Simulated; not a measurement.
# Simulated STM of Pt(210), part 2 of 2

Aim: Tersoff-Hamann images and vacuum spectra of Pt(210).

Plane-wave DFT, LDA, built-in PAW (the session's first sound run).

So far, work function, upper face (eV): step 2 (relaxing the slab) 5.62; step 3 (band densities for the images) 5.61.

### 4. The same run with other settings

A run with a changed input: it repeats the earlier run that gave the images with kpoints.mp_grid.grid from [16, 14, 1] to [4, 4, 1]; its output block differs too.

Contents of input.yaml:

```yaml
crystal:
  lattice:
    - [3.92, 0.0, 0.0]
    - [-1.96, 4.38269324, 0.0]
    - [0.0, 0.0, 25.7653864718]
  atoms:
    - { symbol: Pt, position: [0.1, 0.2, 0.3298999613] }
    - { symbol: Pt, position: [0.8, 0.6, 0.363919969] }
    - { symbol: Pt, position: [0.5, 0.0, 0.3979399768] }
    - { symbol: Pt, position: [0.2025233847, 0.4047620183, 0.4300043002] }
    - { symbol: Pt, position: [0.9064672025, 0.8131619366, 0.4643723681] }
    - { symbol: Pt, position: [0.6092679169, 0.2186550892, 0.4982589461] }
    - { symbol: Pt, position: [0.306131649, 0.6118426061, 0.5307311492] }
    - { symbol: Pt, position: [0.0083789104, 0.0171025323, 0.5623116479] }
    - { symbol: Pt, position: [0.7214681052, 0.4432208804, 0.6016745211] }
    - { symbol: Pt, position: [0.4157625548, 0.8315971817, 0.6325442827] }
    - { symbol: Pt, position: [0.1095217182, 0.219611033, 0.6572444907] }
kpoints:
  mp_grid: { grid: [4, 4, 1] }
hamiltonian:
  xc: lda
scf:
  occupations: { method: fermi_dirac, width: 0.05 }
  convergence: { dr2_threshold: 1.0e-09 }
  n_extra_bands: 23
efield:
  axis: 3
  dipole_correction: true
  ramp_position: 0.97
  ramp_width: 0.06
output:
  band_densities: [{ e_range: [-1.0, 0] }, { e_range: [0, 1.0] }]
  write_potential: true
  write_density: true
  volumetric_format: npy
```

Started as:

```bash
dft run input.yaml --threads 4 --pin off --max-ram 6144MiB --backend cpu --events-out ev --progress --plain --runs-dir out
```

Run time: 13 s. Hardware: 4 threads of Intel Xeon Platinum 8488C (Sapphire Rapids), shared host; peak memory 1.5 GiB.

| quantity | this run | earlier run | difference |
| --- | --- | --- | --- |
| work function, upper face (eV) | 5.593 | 5.607 | -0.014 |
| work function, lower face (eV) | 5.487 | 5.507 | -0.020 |
| dipole along the normal (e·Å) | -0.01005 | -0.009440 | -6.0e-4 |
| decay constant at -1 V (Å⁻¹) | 1.376 | 1.375 | 7.2e-4 |
| corrugation at -1 V, setpoint from 3 Å (Å) | 0.6353 | 0.6292 | 0.0061 |
| decay constant at +1 V (Å⁻¹) | 1.218 | 1.223 | -0.0045 |
| corrugation at +1 V, setpoint from 3 Å (Å) | 0.5872 | 0.6061 | -0.019 |

What moves beyond 0.01 in its unit (for the dipole 0.5 % and 5e-5 e·Å, for corrugations under 0.1 Å a tenth of their size): dipole along the normal (-0.000605 e·Å), work function, lower face (-0.02 eV), corrugation at +1 V, setpoint from 3 Å (-0.0189 Å) and work function, upper face (-0.0137 eV).

The change shows in the results, which are not taken further.

### 5. A changed input: efield.ramp_width = 0.15

Another changed input: it repeats the earlier run that gave the images with efield.ramp_width from 0.06 to 0.15; its output block differs too.

input.yaml, as its differences from that of step 4:

```diff
@@ -18,3 +18,3 @@
 kpoints:
-  mp_grid: { grid: [4, 4, 1] }
+  mp_grid: { grid: [16, 14, 1] }
 hamiltonian:
@@ -29,3 +29,3 @@
   ramp_position: 0.97
-  ramp_width: 0.06
+  ramp_width: 0.15
 output:
```

Elapsed: 2.8 min, on 4 threads; peak memory 5.8 GiB; 11 min of CPU time.

This step gave:

| Quantity | Value |
| --- | --- |
| dipole along the normal | -0.009442 e·Å |
| step between the vacuum levels | 0.09948 eV |

Tip height over the top atom over a1 and a2. Constant current at the density 1.340e-04 e/Å^3, sample bias -1 V.

Ten even steps from '0' (2.61 Å) to '9' (3.24 Å):
```
777766655554444455566667777
665555544444444444555556666
444444444444444444444444444
333333333333333333333333333
222223333333333322221111111
112233333333333221110000001
223334444444433221100000001
334455555554443321100000112
455566666665544332111112234
666777777766655433222233455
778888888777665443333445566
888999988887765544444556778
999999999887766555555667788
999999999887766555566778899
999999998877665555667788899
999999888776655555667788999
999988877766555555667788889
888877766655555555666777888
```
Columns: a1 from 0 to 0.963; rows upwards: a2 from 0 to 0.944.

Tip height over the top atom over a1 and a2. Constant current at the density 2.235e-04 e/Å^3, sample bias +1 V.

Ten even steps from '_' (2.65 Å) to '@' (3.26 Å):
```
++++++++++========------------------======++++++++++++
======----------::::::::::::::::------------==========
::::::::::::::::::::::::::::::::::::::::::::::::::::::
................::::::::::::..........................
____........::::::::::::::::::........________________
__....::::::::----------::::::::....__________________
..::::------============------::::....____________....
----====++++++++++++++++====----::::..............::::
++++++********##********++++====----::::::::::::----==
****######%%%%%%########****++====------------====++++
##%%%%%%%%@@%%%%%%%%%%####**++++============++++****##
%%@@@@@@@@@@@@@@@@%%%%####****++++======++++****####%%
@@@@@@@@@@@@@@@@@@%%%%####****++++++++++++****##%%%%%%
@@@@@@@@@@@@@@@@%%%%%%##****++++++++++++****####%%%%@@
@@@@@@@@@@@@@@%%%%####****++++++++++++****####%%%%%%@@
@@@@@@@@%%%%%%%%####****++++++++++++++****####%%%%%%%%
%%%%%%%%######******++++==========++++++****######%%%%
######********++++========----========++++********####
```
Columns: a1 from 0 to 0.963; rows upwards: a2 from 0 to 0.944.

| quantity | this run | earlier run | difference |
| --- | --- | --- | --- |
| work function, upper face (eV) | 5.607 | 5.607 | 4.4e-6 |
| work function, lower face (eV) | 5.507 | 5.507 | -4.3e-5 |
| dipole along the normal (e·Å) | -0.009442 | -0.009440 | -1.9e-6 |
| decay constant at -1 V (Å⁻¹) | 1.375 | 1.375 | 8.3e-7 |
| corrugation at -1 V, setpoint from 3 Å (Å) | 0.6292 | 0.6292 | -1.3e-7 |
| decay constant at +1 V (Å⁻¹) | 1.223 | 1.223 | 6.9e-7 |
| corrugation at +1 V, setpoint from 3 Å (Å) | 0.6061 | 0.6061 | 1.7e-6 |

Nothing in the table moves by 0.01 in its unit (for the dipole 0.5 % and 5e-5 e·Å).

### 6. What came out

```yaml
work_function: 5.61 eV
filled_states_sample_bias_minus_0p3_v_setpoint_the_mean_density_at_3_a: corrugation 0.71 Å, highest over Pt
filled_states_sample_bias_minus_0p3_v_setpoint_the_mean_density_at_5_a: corrugation 0.29 Å, highest over Pt
filled_states_sample_bias_minus_1_v_setpoint_the_mean_density_at_3_a: corrugation 0.63 Å, highest over Pt
filled_states_sample_bias_minus_1_v_setpoint_the_mean_density_at_5_a: corrugation 0.24 Å, highest over Pt
filled_states_sample_bias_minus_2_v_setpoint_the_mean_density_at_3_a: corrugation 0.56 Å, highest over Pt
filled_states_sample_bias_minus_2_v_setpoint_the_mean_density_at_5_a: corrugation 0.21 Å, highest over Pt
empty_states_sample_bias_plus_0p3_v_setpoint_the_mean_density_at_3_a: corrugation 0.70 Å, highest over Pt
empty_states_sample_bias_plus_0p3_v_setpoint_the_mean_density_at_5_a: corrugation 0.22 Å, highest over Pt
empty_states_sample_bias_plus_1_v_setpoint_the_mean_density_at_3_a: corrugation 0.61 Å, highest over Pt
empty_states_sample_bias_plus_1_v_setpoint_the_mean_density_at_5_a: corrugation 0.20 Å, highest over Pt
empty_states_sample_bias_plus_2_v_setpoint_the_mean_density_at_3_a: corrugation 0.57 Å, highest over Pt
empty_states_sample_bias_plus_2_v_setpoint_the_mean_density_at_5_a: corrugation 0.18 Å, highest over Pt
```

The bright spots lie over Pt in the filled states and over Pt in the empty states, with corrugations from 0.18 to 0.71 Å. Between 3 and 5 Å the density falls as exp(−2κz) with κ from 1.12 to 1.40 Å⁻¹, so the current drops by a factor of 9.5 to 16 per ångström. On this stepped face the corrugation is mostly the profile of the step. The Tersoff-Hamann model takes an s-wave tip and leaves out forces between tip and sample. The in-plane cell was held at the value typed in, not relaxed. Spin-orbit coupling is left out, which matters for the bands of elements this heavy.

[Logs are printed without paths, hosts, clocks, repeated set-up lines and the standing remarks that a program may print on its own settings, such as how far it seeks lower states.]

[Hosts, paths, dates, database ids (printed as entryN), source tags and the programs' standing remarks are cut or masked in the printed files.]
